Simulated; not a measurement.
**MoS2/WS2 (heterobilayer): band gap by G0W0 on PBE**

Aim: the quasiparticle gap of MoS2/WS2 (heterobilayer), starting from PBE.

Main program and level: unnamed code; PBE, then G0W0 on it, plane waves, PAW.

## (1) The structure

The cell holds 6 atoms: 1 Mo, 4 S and 1 W. Its edges and angles: a = 3.185 Å, b = 3.185 Å, c = 45.800 Å, α = 90.0°, β = 90.0°, γ = 120.0°. Regions: layer 1 (MoS2), 3 atoms (1 Mo and 2 S); layer 2 (WS2), 3 atoms (1 W and 2 S). Vacuum lies along c.

The start is a generated structure, not a measured one. At the settings of the band run the largest force is still 0.11 eV/Å. Spin-orbit coupling is left out unless a step names it. The default PAW set here is soft_2. Its files were made with PBE. The Coulomb interaction is cut off across the vacuum.

## (2) Relaxing the structure

Gaps follow bond lengths, so the structure is brought to rest first.

This step: DFT, PBE with D3(BJ) dispersion, plane waves, PAW.

input.yaml

```yaml
crystal:
  lattice:
    - [3.185, 0.0, 0.0]
    - [-1.5925, 2.7582909111, 0.0]
    - [0.0, 0.0, 45.8]
  atoms:
    - { symbol: Mo, position: [0.3333333333, 0.6666666667, 0.4329694323] }
    - { symbol: S, position: [0.6666666667, 0.3333333333, 0.4672489083] }
    - { symbol: S, position: [0.6666666667, 0.3333333333, 0.3986899563] }
    - { symbol: W, position: [0.0, 0.0, 0.5670305677] }
    - { symbol: S, position: [0.6666666667, 0.3333333333, 0.6013100437] }
    - { symbol: S, position: [0.6666666667, 0.3333333333, 0.5327510917] }
  periodic: [true, true, false]
kpoints:
  mp_grid: { grid: [9, 9, 1] }
hamiltonian:
  xc: pbe
  dispersion: d3bj
scf:
  occupations: { method: fermi_dirac, width: 0.02 }
relax:
  f_tol: 0.01
  max_steps: 100
  cell: {}
```

The run is started by

```
$ dft run input.yaml --threads 3 --pin off --max-ram 64512MiB --backend cuda --events-out ev --progress --plain --runs-dir out --devices 1 --max-vram 24GiB  # rebuilt from the run's record
```

Numbers of over 12 decimals in the logs are rounded to 6 here.

Log:

```text
GPUs: using 1 of 1 available (devices: 1).
Engine: dft, x86_64-unknown-linux-gnu
Pseudopotentials: kind: paw
Pseudopotential: Mo, paw, valence charge 14, recommended cutoff 420 eV (normal), Mo.paw
Pseudopotential: S, paw, valence charge 6, recommended cutoff 420 eV (normal), S.paw
Pseudopotential: W, paw, valence charge 14, recommended cutoff 420 eV (normal), W.paw
Functional definition: PBE
  parameter kappa = 0.804
  parameter beta = 0.066725
  exchange = pbe_x(kappa = kappa, mu = beta*pi^2/3)
  correlation = pbe_c(beta = beta)
device memory: the entry about to start is reckoned to put 2.7 GiB on a device that reports 44.0 GiB free (of which the cap on the GPU budget leaves the run 24.0 GiB)
GPU FFT provider: cuFFT
GPU libraries: cuBLAS 13.8.2, cuFFT 12.4.0, cuSOLVER 12.3.4
Crystal: 6 atoms, lattice volume = 402.360 Å³
Basis set: ecut = 420 eV, 7917 PW (Γ), exchange–correlation on 48×48×640 points (8 copies of the dense FFT grid, shifted against one another)
Bands: 32, of which v1, the nominal top of the filled ones, is band 26 counted from 1 (25 counted from 0)
Symmetry: 6 space group operations
Space group: P3m1 (ITA 156), of the structure as read, at distance tolerance 7.4e-5 Å
k-points: 12 of 81 (time reversal used)
Non-local potential: Mo, projectors of the file, l = 0: 3, l = 1: 2, l = 2: 2, l = 3: 1
Non-local potential: S, projectors of the file, l = 0: 2, l = 1: 2, l = 2: 2
Non-local potential: W, projectors of the file, l = 0: 3, l = 1: 2, l = 2: 2, l = 3: 1
PAW form: soft (Blöchl's): semilocal exchange-correlation on the pseudo side does not see the compensation charge
PAW one-centre angular grid: Mo, 590 points (default); XC on 64 Gauss nodes
PAW one-centre angular grid: S, 110 points (default); XC on 64 Gauss nodes
PAW one-centre angular grid: W, 590 points (default); XC on 64 Gauss nodes
Initial density: superposition of atomic densities (neutral atoms: chi_scale 0, normalization atom), corrected by the library's trained network
Initial wavefunctions: pseudopotential atomic-orbital guess
GPU buffer pool allocated for 184320 grid points (all kernels)
GPU transforms: local potential and band sums: pruned to the plane-wave sphere, on 24×24×320
Functional: x = pbe(κ = 0.804, μ = 0.219515), c = pbe(β = 0.066725)
SCF iter   1: F=—  HF=-18956.185591 eV  |F-HF|=—  |Δ(HF+E_count)|=         —  Δρ=2.83e-3  dr2=3.44e-2  ethr=1.77e-3  ⟨swp⟩=16.7  Hψ=3155  notcnv=0
preconditioner: auto → Resta (q_TF=auto, 1.940 Å⁻¹)  ε∞=2.9  [insulator: Δε(μ)=1.064 eV  Ē_g=7.980 eV  σ=0.020 eV  W_gap=1.00  n_scr=28 (ndim 8)  ℏωp=11.1 eV  f_vac=0.716  D(μ)=0.00/eV (n_scr^D=0)  ε∞_Penn≈2.9  vacuum switching on, ρ_ref=4.6e-3 e/Å³]
SCF iter   2: F=—  HF=-18956.194757 eV  |F-HF|=—  |Δ(HF+E_count)|=   9.17e-3  Δρ=1.71e-3  dr2=1.61e-2  ethr=6.61e-5  ⟨swp⟩=4.7  Hψ=1135  notcnv=0  defer=12
SCF iter   3: F=—  HF=-18956.195877 eV  |F-HF|=—  |Δ(HF+E_count)|=   1.12e-3  Δρ=1.04e-3  dr2=3.40e-3  ethr=3.10e-5  ⟨swp⟩=3.5  Hψ=735  notcnv=0  defer=12
SCF iter   4: F=—  HF=-18956.198340 eV  |F-HF|=—  |Δ(HF+E_count)|=   2.46e-3  Δρ=5.45e-4  dr2=3.74e-3  ethr=6.54e-6  ⟨swp⟩=3.3  Hψ=805  notcnv=0  defer=12
SCF iter   5: F=—  HF=-18956.198351 eV  |F-HF|=—  |Δ(HF+E_count)|=   1.11e-5  Δρ=1.55e-4  dr2=1.36e-4  ethr=6.54e-6  ⟨swp⟩=3.2  Hψ=680  notcnv=0  defer=12
SCF iter   6: F=—  HF=-18956.198350 eV  |F-HF|=—  |Δ(HF+E_count)|=   1.33e-6  Δρ=6.75e-5  dr2=6.81e-5  ethr=2.61e-7  ⟨swp⟩=3.2  Hψ=945  notcnv=0  defer=12
SCF iter   7: F=—  HF=-18956.198312 eV  |F-HF|=—  |Δ(HF+E_count)|=   3.78e-5  Δρ=3.58e-5  dr2=1.46e-5  ethr=1.31e-7  ⟨swp⟩=2.7  Hψ=599  notcnv=0  defer=12
SCF iter   8: F=—  HF=-18956.198311 eV  |F-HF|=—  |Δ(HF+E_count)|=   9.84e-7  Δρ=1.15e-5  dr2=8.01e-7  ethr=2.82e-8  ⟨swp⟩=3.0  Hψ=684  notcnv=0  defer=12
SCF iter   9: F=—  HF=-18956.198312 eV  |F-HF|=—  |Δ(HF+E_count)|=   5.96e-7  Δρ=9.19e-6  dr2=9.30e-7  ethr=1.54e-9  ⟨swp⟩=3.2  Hψ=850  notcnv=0  defer=12
SCF iter  10: F=-18956.198311 eV  HF=-18956.198312 eV  |F-HF|=6.81e-8  |Δ(HF+E_count)|=   1.05e-7  Δρ=2.06e-6  dr2=8.36e-8  ethr=1.92e-10  ⟨swp⟩=6.0  Hψ=2180  notcnv=0
SCF 1 converged in 10 iterations: F = -18956.198311 eV  dr2 = 8.36e-8
  greatest PAW one-centre occupation: 1.000 electrons in one spin orbital (limit 2), on the W atom at site 3 (counted from 0), in its partial waves of l = 0
relax step   1: F+E_penalty+E_count = -18956.19831149 eV  Δ(F+E_penalty+E_count) = +0.000e0 eV  max|allowed force component| = 7.202e-1 eV/Å  Δτ_max = 0.0000 Å  P = -3.908 N/m  Ω = 402.360 Å³  fix = [c, alpha, beta]  reactions: c -0.000 N/m  (10 SCF iters, dr2 threshold 1.00e-7 eV, accepted)
[...]
relax step   2: F+E_penalty+E_count = -18956.30452768 eV  Δ(F+E_penalty+E_count) = -1.062e-1 eV  max|allowed force component| = 2.384e-1 eV/Å  Δτ_max = 0.1946 Å  P = +0.456 N/m  Ω = 395.656 Å³  energy of the carried Pulay correction = +2.539e-4 eV  fix = [c, alpha, beta]  reactions: c +0.000 N/m  (10 SCF iters, dr2 threshold 6.00e-7 eV, accepted)
[...]
relax step   3: F+E_penalty+E_count = -18956.30572529 eV  Δ(F+E_penalty+E_count) = -1.198e-3 eV  max|allowed force component| = 3.675e-1 eV/Å  Δτ_max = 0.1195 Å  P = -0.632 N/m  Ω = 393.844 Å³  energy of the carried Pulay correction = +3.232e-4 eV  fix = [c, alpha, beta]  reactions: c -0.000 N/m  (10 SCF iters, dr2 threshold 6.00e-7 eV, accepted)
[...]
relax step   4: F+E_penalty+E_count = -18956.31351089 eV  Δ(F+E_penalty+E_count) = -7.786e-3 eV  max|allowed force component| = 1.017e-2 eV/Å  Δτ_max = 0.0309 Å  P = +0.044 N/m  Ω = 394.642 Å³  energy of the carried Pulay correction = +2.926e-4 eV  fix = [c, alpha, beta]  reactions: c +0.000 N/m  (8 SCF iters, dr2 threshold 6.00e-7 eV, accepted)
[...]
relax step   5: F+E_penalty+E_count = -18956.31354851 eV  Δ(F+E_penalty+E_count) = -3.763e-5 eV  max|allowed force component| = 1.222e-3 eV/Å  Δτ_max = 0.0052 Å  P = -0.002 N/m  Ω = 394.701 Å³  energy of the carried Pulay correction = +2.904e-4 eV  fix = [c, alpha, beta]  reactions: c -0.000 N/m  (10 SCF iters, dr2 threshold 6.47e-9 eV, accepted)
[...]
relax step   6: F+E_penalty+E_count = -18956.31326282 eV  Δ(F+E_penalty+E_count) = +2.857e-4 eV  max|allowed force component| = 1.271e-3 eV/Å  Δτ_max = 0.0000 Å  P = -0.002 N/m  Ω = 394.701 Å³  fix = [c, alpha, beta]  reactions: c -0.000 N/m  stress off target by 2.18e-3 N/m on what of the cell is left free  SCF on the basis re-selected at this cell (its energy is not comparable with the rows above)  (8 SCF iters)
basis re-selected at this cell: Δ(F+E_penalty+E_count) = +2.857e-4 eV, ΔP = -0.000 N/m vs the last step (what re-selecting the basis moved, of the pressure what is left beyond the Pulay correction that the steps carried, after the strain that the cell walked since its last selection, with what the two solves' SCF thresholds leave and, on support functions, any second-order correction that the steps lacked; it is no m [...]
SCF converged after 8 iterations
Free energy (F): -18956.313263 eV
Harris-Foulkes:  -18956.313263 eV  (|F-HF|=9.82e-11)
Internal energy: -18956.313263 eV  (E = F + TS)
E sigma→0 (E₀):  -18956.313263 eV
Fermi energy:    -4.864492 eV
--- Per-component energies (eV) ---
  E_band       = -1198.226958
  E_kinetic    = 1323.184955
  E_local      = -213831.224157  (includes V_loc(G=0)·N_el)
  E_nonlocal   = 256.528933
  E_hartree    = 106081.078574
  E_xc         = -840.954502
  E_vxc        = -820.386761  (∫ρ·V_xc dr)
  E_paw        = -14164.707266  (= ΣΔE_a)
  E_vpaw       = -288.486900  (= ΣTr[D̂ρ^β])
  E_aug_tail   = -0.000024  (compensation charges beyond the density's cutoff)
  E_ewald      = 102221.903529
  E_disp       = -2.123306  (pairwise vdW)
  E_smearing   = -0.000000  (= −TS)
  E_closure    = 0.000000  (closes the sum)
  Σ components = -18956.313263   (vs F -18956.313263, Δ=0.00e0)
--- Forces (eV/Å), atoms counted from 1 ---
  atom   1  Mo     0.00000000    -0.00000000    -0.00059099
  atom   2  S      0.00000000    -0.00000000     0.00127082
  atom   3  S      0.00000000    -0.00000000     0.00083934
  atom   4  W      0.00000000    -0.00000000     0.00055826
  atom   5  S      0.00000000     0.00000000    -0.00107761
  atom   6  S      0.00000000    -0.00000000    -0.00100012
  max |Σ_I F_I| component: 2.98e-7 eV/Å
--- 2D stress c σ (N/m, compression-positive) ---
       -0.002178       0.000000      -0.000000
        0.000000      -0.002178      -0.000000
       -0.000000      -0.000000      -0.000000
  P = ½ c Tr σ = -0.0022 N/m
--- Band table (eV; the first three rows and the last of 12) ---
[... rows of the band table ...]
--- Relaxed structure (5 steps of the walk, 5 accepted, 1 SCFs on fresh bases) ---
  F+E_penalty+E_count = -18956.31326282 eV   max|allowed force component| = 1.271e-3 eV/Å   (the final SCF, on the basis selected at the relaxed cell)
  cell:  # Å, volume = 394.7014 Å³
    - [3.154542, -1.1271783273795275e-18, 0]
    - [-1.577271, 2.731913, 0]
    - [0, 0, 45.8]
  atoms:
    - { symbol: Mo, position: [0.333333, 0.666667, 0.427539] }
    - { symbol: S, position: [0.666667, 0.333333, 0.461716] }
    - { symbol: S, position: [0.666667, 0.333333, 0.393323] }
    - { symbol: W, position: [9.571843703311029e-18, -8.635067969019559e-17, 0.572461] }
    - { symbol: S, position: [0.666667, 0.333333, 0.606910] }
    - { symbol: S, position: [0.666667, 0.333333, 0.538052] }
```

Wall time 12 s (1 × NVIDIA H100 80GB HBM3 (shared by 3 runs) with 3 threads of AMD EPYC 7R13 (Zen 3), shared host); peak memory 1.1 GiB.

The steps of the relaxation:

```
step  energy less that of the first step (eV)  largest force component (eV/Å)  volume (Å³)
   1                                   0.0000                          0.7202       402.36
   2                                  -0.1062                          0.2384       395.66
   3                                  -0.1074                          0.3675       393.84
   4                                  -0.1152                          0.0102       394.64
   5                                  -0.1152                          0.0012       394.70
  6*                                  -0.1150                          0.0013       394.70
```

Relaxation steps marked * repeat the geometry before them on a plane-wave basis chosen anew for their cell, so energy and pressure can jump there.

The run keeps the 6 symmetry operations that it works with, so distortions that break them were not tested.

```csv
cell as run,before,after,change
a (Å),3.185,3.155,-1.0 %
b (Å),3.185,3.155,-1.0 %
```

The atoms that moved most (Å, along periodic axes as changes of fractional coordinates times the final cell, across vacuum about the mean position):

```csv
atom,dx,dy,dz,length
S5,0.000,0.000,0.256,0.256
S2,0.000,0.000,-0.253,0.253
W4,0.000,0.000,0.249,0.249
Mo1,0.000,0.000,-0.249,0.249
S3,0.000,0.000,-0.246,0.246
S6,0.000,0.000,0.243,0.243
```

Final coordinates:

```xyz
6
Lattice="3.1545 0.0000 0.0000 -1.5773 2.7319 0.0000 0.0000 0.0000 45.8000" Properties=species:S:1:pos:R:3
Mo    0.0000    1.8213   19.5813
S     1.5773    0.9106   21.1466
S     1.5773    0.9106   18.0142
W     0.0000    0.0000   26.2187
S     1.5773    0.9106   27.7965
S     1.5773    0.9106   24.6428
```

## (3) Bands along the symmetry lines

Levels along a band path, at the cheap level, show where the edges lie and whether the meshes to come will hold them.

This step: DFT, PBE, plane waves, PAW.

The cell differs from the one that the last finished run ended in (c 45.800 → 42.800 Å).

input.yaml

```yaml
crystal:
  lattice:
    - [3.1545418407, 0.0, 0.0]
    - [-1.5772709203, 2.7319133713, 0.0]
    - [0.0, 0.0, 42.8]
  atoms:
    - { symbol: Mo, position: [0.3333333333, 0.6666666667, 0.4223355719] }
    - { symbol: S, position: [0.6666666667, 0.3333333333, 0.4589079125] }
    - { symbol: S, position: [0.6666666667, 0.3333333333, 0.3857211132] }
    - { symbol: W, position: [0.0, 0.0, 0.5774157734] }
    - { symbol: S, position: [0.6666666667, 0.3333333333, 0.6142788868] }
    - { symbol: S, position: [0.6666666667, 0.3333333333, 0.5405943044] }
  periodic: [true, true, false]
kpoints:
  mp_grid: { grid: [9, 9, 1] }
  band_path:
    path:
      - [0, 0, 0]
      - [0.5, 0, 0]
      - [0.3333333333333, 0.3333333333333, 0]
      - [0, 0, 0]
    npoints: 6
hamiltonian:
  xc: pbe
scf:
  occupations: { method: fermi_dirac, width: 0.02 }
  n_extra_bands: 6
output:
  eigenvalues: true
  forces: true
  stress: true
  write_density: true
  write_potential: true
  elf: true
  volumetric_format: npy
```

Log:

```text
[...]
GPUs: using 1 of 1 available (devices: 1).
[...]
GPU FFT provider: cuFFT
GPU libraries: cuBLAS 13.8.2, cuFFT 12.4.0, cuSOLVER 12.3.4
Crystal: 6 atoms, lattice volume = 368.848 Å³
Basis set: ecut = 420 eV, 7127 PW (Γ), exchange–correlation on 48×48×576 points (8 copies of the dense FFT grid, shifted against one another)
Bands: 32, of which v1, the nominal top of the filled ones, is band 26 counted from 1 (25 counted from 0)
Symmetry: 6 space group operations
[...]
k-points: 12 of 81 (time reversal used)
[...]
GPU buffer pool allocated for 165888 grid points (all kernels)
[...]
SCF iter   1: F=—  HF=-18954.179643 eV  |F-HF|=—  |Δ(HF+E_count)|=         —  Δρ=3.15e-3  dr2=6.08e-2  ethr=1.77e-3  ⟨swp⟩=17.3  Hψ=3172  notcnv=0
[...]
SCF iter  10: F=-18954.189957 eV  HF=-18954.189957 eV  |F-HF|=5.74e-9  |Δ(HF+E_count)|=   2.51e-8  Δρ=2.00e-6  dr2=2.61e-8  ethr=1.92e-10  ⟨swp⟩=21.2  Hψ=5191  notcnv=0
SCF 1 converged in 10 iterations: F = -18954.189957 eV  dr2 = 2.61e-8
[...]
NSCF: frozen V_eff on 19 k-points, pencils in batches of 32, up to order 144
SCF converged after 10 iterations
Free energy (F): -18954.189957 eV
[...]
Internal energy: -18954.189957 eV  (E = F + TS)
E sigma→0 (E₀):  -18954.189957 eV
Fermi energy:    -4.864632 eV
[...]
--- Forces (eV/Å), atoms counted from 1 ---
  atom   1  Mo    -0.00000000    -0.00000000    -0.05471308
  atom   2  S     -0.00000000    -0.00000000     0.00655897
  atom   3  S     -0.00000000    -0.00000000    -0.11270267
  atom   4  W     -0.00000000    -0.00000000     0.05762795
  atom   5  S      0.00000000     0.00000000     0.10859458
  atom   6  S      0.00000000     0.00000000    -0.00537680
  max |Σ_I F_I| component: 1.11e-5 eV/Å
--- 2D stress c σ (N/m, compression-positive) ---
        4.119453       0.000000       0.000000
        0.000000       4.119453       0.000000
        0.000000       0.000000       0.000000
  P = ½ c Tr σ = 4.1195 N/m
--- Band table (eV; the first three rows and the last of 12) ---
[... rows of the band table ...]
```

Elapsed: 4 s, on 1 × NVIDIA H100 80GB HBM3 (shared by 3 runs) with 3 threads; peak memory 1.1 GiB; 4.5 s of CPU time.

Numbers from this step:

- filled bands: 26
- gap: 1.429 eV
- valence top at: Γ
- conduction bottom at: K
- least direct gap: 1.551 eV
- cell height: 42.8 Å
- thickness between outer atoms: 9.782 Å
- ionisation potential (top face): 5.563 eV
- electron affinity (top face): 4.134 eV

The gap is indirect, with the least direct gap 0.12 eV higher.

Electronic bands along the path, in eV, zero at the top of the highest nominally filled band:

```csv
point,band 23,band 24,band 25,band 26,band 27,band 28,band 29,band 30
Γ,-1.68,-1.68,-0.54,0.00,2.49,2.49,2.72,2.72
halfway,-1.98,-1.56,-1.12,-0.97,1.76,2.07,2.23,2.47
M,-1.33,-1.25,-1.13,-0.91,2.00,2.49,2.85,3.23
halfway,-2.44,-2.12,-0.65,-0.55,1.88,2.51,2.79,3.15
K,-2.75,-2.34,-0.34,-0.12,1.43,1.82,2.68,3.14
halfway,-1.63,-1.29,-1.14,-0.96,1.53,1.89,2.21,2.38
Γ,-1.68,-1.68,-0.54,0.00,2.49,2.49,2.72,2.72
```

The electronic bands as a text plot (rows in eV):

```
    3.2 |                   ++++++++  +++++
    2.9 |               ++++++++    ++     ++++
    2.7 |+++++          ++++    ++++  +++++++++++++        ++++++
    2.4 |+++++++++++++++++++++++  ++++         ++++++++++++++++++
    2.1 |     ++++++++++++++++++++    ++   ++++++++++++++++
    1.8 |     ++++++++++          ++++  +++++++++++++++++++
    1.5 |                             +++++        ++++
    1.2 |
    0.9 |
    0.7 |
    0.4 |
    0.1 |**                                                    **
   -0.2 |  ***                        *****                ****
   -0.5 |*********                *************        **********
   -0.8 |     ****            ******       ********    ****
   -1.0 |         ***   ********               ************
   -1.3 |  *******   *********                     ****    ****
   -1.6 |***************      **               ******************
   -1.9 |*****    ******        **             ****        ******
   -2.2 |     *******   ****************   ****    ****
   -2.5 |                         ****  *******        ****
   -2.8 |                         **  *****    ****
   -3.0 |
   -3.3 |                           ***********
         Γ                   M           K                      Γ
```

Electrostatic potential energy in the ca plane at fractional y = 0.333, with atoms of S within 0.2 Å of it. With pseudopotentials it is smooth inside the atoms' cores, unlike the true potential.

Values in eV, 5 rows by 16 columns, each cell a mean:
```
-27 -18  -8 -24 -20  -1  -9 -31 -11 -11 -31  -9   0   0   0   0
-37 -28  -6 -35 -31  -2 -17 -39 -15 -14 -39 -18   0   0   0   0
-27 -19  -9 -25 -20  -1  -9 -31 -11 -11 -31  -9   0   0   0   0
 -4  -9 -19  -7  -3  -1  -2  -6 -15 -15  -6  -2   0   0   0   0
 -4  -9 -19  -7  -3  -1  -2  -5 -16 -16  -5  -2   0   0   0   0
```
Columns run along c (16.0 Å, from fractional 0.37 to 0.75 of the cell; values clipped at the 3rd and 97th percentile), rows up along a (3.2 Å). Atoms in or near the plane, at fractional coordinates: S at (0.46, 0.67), S at (0.39, 0.67), S at (0.61, 0.67), S at (0.54, 0.67).

ELF in the ca plane at fractional y = 0.333, with atoms of S within 0.2 Å of it. It is the smooth field of the valence electrons, not physical close to the nuclei.

Ten even steps from '0' (0.00) to '9' (0.94), each cell a mean:
```
00000000000000136898886312588898401689887422
00000000000001368997467423774599703898457522
00000000000001479994037523750289713996026522
00000000000001368997577423775699602898567522
00000000000000135788886312578888401688887422
00000000000000001234542232235542100134553222
00000000000000000001211243112110000001121233
00000000000000001345653222246653100245653222
```
Columns run along c (16.0 Å, from fractional 0.22 to 0.59 of the cell), rows up along a (3.2 Å). Atoms in or near the plane, at fractional coordinates: S at (0.46, 0.67), S at (0.39, 0.67), S at (0.54, 0.67).

[end of part 1 of 2]

[Paths, hosts, dates, memory and timing lines, banners, echoed tables and standing remarks are left out of the program output.]

[Logs are printed without paths, hosts, clocks, repeated set-up lines and the standing remarks that a program may print on its own settings, such as how far it seeks lower states.]

[Runs of the session that timed out or met a known fault of the program may be left out.]

[Cells called generated may have been cut or substituted from an entry of the Crystallography Open Database or the Materials Project.]

[Hosts, paths, dates, database ids (printed as entryN), source tags and the programs' standing remarks are cut or masked in the printed files.]
